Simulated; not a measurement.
# CsPbCl3 (model cell, started as cubic perovskite with Pb in the octahedra), mode at Γ of 17.4i cm⁻¹, pattern of space group no. 12: energy from the parent against largest atomic shift, fitted and tested on a withheld row

System: CsPbCl3 (model cell, started as cubic perovskite with Pb in the octahedra), mode at Γ of 17.4i cm⁻¹, pattern of space group no. 12, 2 Cs, 2 Pb and 6 Cl in the cell. Cell as run: a = 7.914, b = 7.914, c = 7.914 Å, angles 121.2, 121.2, 88.0°, 10 atoms. From the study “What CsPbCl3 in I4/mcm, a phase reached by a soft mode distorts into”.

Method: DFT PBEsol, scalar-relativistic, plane waves, PAW; PAW set soft_1. Settings shared by all rows: cutoff 420 eV, 6×6×6 k-mesh. How so shallow a well moves with the k mesh was not tested. Of the 2 patterns followed to their end from this parent, this one reaches the lowest energy. Another end point lies within 1 meV/atom; how such a difference moves with mesh and cutoff was not tested. Each path keeps the symmetry of its pattern, so a lower phase may lie along a pattern not tried. Spin-orbit coupling is left out, which can matter for the heavy elements here. The starting cell was built on a prototype and not taken from a measurement, so the phase need not exist.

Computed values, one withheld:

| largest atomic shift (Å) | energy from the parent (meV/atom) |
| --- | --- |
| 0 | 0.00 |
| 0.04 | -0.02 |
| 0.08 | -0.06 |
| 0.14 | -0.14 |
| 0.22 | -0.14 |
| 0.32 | ? |
| 0.45 | 3.89 |
| 0.6 | 15.58 |

Q: Fit the rows given and predict the energy from the parent at largest atomic shift = 0.32 Å.

**Law.** Measured from the parent, where it is zero, the energy is expanded in even powers of the amplitude, as for a mode whose two signs are alike. In symbols, E = c2 u² + c4 u⁴ + c6 u⁶, with energy from the parent in meV/atom.

**Fit.** Least squares on 6 rows gives c2 = -9.6351, c4 = 136.627 and c6 = 28.7582.

| largest atomic shift (Å) | computed | fit | computed − fit |
| --- | --- | --- | --- |
| 0.04 | -0.02 | -0.015 | -0.005 |
| 0.08 | -0.06 | -0.056 | -0.004 |
| 0.14 | -0.14 | -0.136 | -0.004 |
| 0.22 | -0.14 | -0.143 | 0.003 |
| 0.45 | 3.89 | 3.890 | 0.000 |
| 0.6 | 15.58 | 15.580 | 0.000 |

The quadratic term is negative, so the parent is unstable along this mode; the fit's minimum lies at u = 0.187 Å, 0.169 meV/atom down.

**Prediction.** At largest atomic shift = 0.32 Å the law predicts 0.477 meV/atom. The computed value is 0.48 meV/atom, within one unit of its last digit of the prediction. The row lies between fitted rows, so this is an interpolation. The miss is of the size of the rounding of the printed values.

Measured cost of this study's runs, whether or not they are used above (PBEsol, CsPbCl3, cutoff 420 eV), all on 4 threads of Arm Neoverse V1, shared host:

| run | atoms | k-mesh | q-mesh | runs | wall time |
| --- | --- | --- | --- | --- | --- |
| SCF | 5 | 4×4×4 | – | 2 | 1.3 to 5.8 s each |
| cell relaxation | 5 | 4×4×4 | – | 3 | 2.5 to 6.6 s each |
| DFPT phonons | 5 | 4×4×4 | – | 1 | 48 s |
| cell relaxation | 5 | 8×8×8 | – | 1 | 11 s |
| DFPT phonons | 5 | 8×8×8 | – | 1 | 2.8 min |
| DFPT phonons | 5 | 8×8×8 | 2×2×2 | 1 | 6.8 min |
| SCF | 10 | 6×6×6 | – | 51 | 6.4 to 32 s each |
| cell relaxation | 10 | 6×6×6 | – | 10 | 25 s to 3.4 min each |
| DFPT phonons | 10 | 6×6×6 | – | 4 | 15 to 26 min each |

[Hosts, paths, dates, database ids (printed as entryN), source tags and the programs' standing remarks are cut or masked in the printed files.]
